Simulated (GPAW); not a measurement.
# Calculated records

### STM contrast on Nb2CS2 MXene monolayer

The cell holds 5 atoms: 2 S, 2 Nb and 1 C. Cell: a = 3.277 Å, b = 3.277 Å, c = 21.655 Å, α = 90.0°, β = 90.0°, γ = 120.0°. Vacuum lies along c.

- method: GPAW, PAW setups; slab in vacuum (and 1 further level or step)
- program: GPAW 26.7.0
- settings of one run: mode pw, cutoff 500 eV, PBE, k mesh (12, 12), fermi-dirac smearing, smearing width 0.05 eV, nbands 160, dipole on, probe 5.8 Å, height 3 Å, vac 8 Å, STM (-2, -1, 1.5) V
- cost: 2 runs, 20 min in all on 1 thread of Arm Neoverse V1, shared host (the runs of this entry)
- notes: The layer’s cell and atoms come from the relaxation; spin-orbit coupling and temperature are left out.
- work function, upper and lower face: 5.574 and 5.566 eV
- dipole along the normal: -4.5e-4 e Å
- corrugation at -2 V: 0.341 Å
- corrugation at -1 V: 0.366 Å
- corrugation at 1.5 V: 0.203 Å

The corrugation at constant current is largest at -1 V, where the tip height varies by 0.37 Å over the cell. Negative sample bias images filled states, positive bias empty ones. The images are of Tersoff-Hamann type: an s-wave tip, no tip-sample forces, heights closer than in a microscope.

[Hosts, paths, dates, database ids (printed as entryN), source tags and the programs' standing remarks are cut or masked in the printed files.]
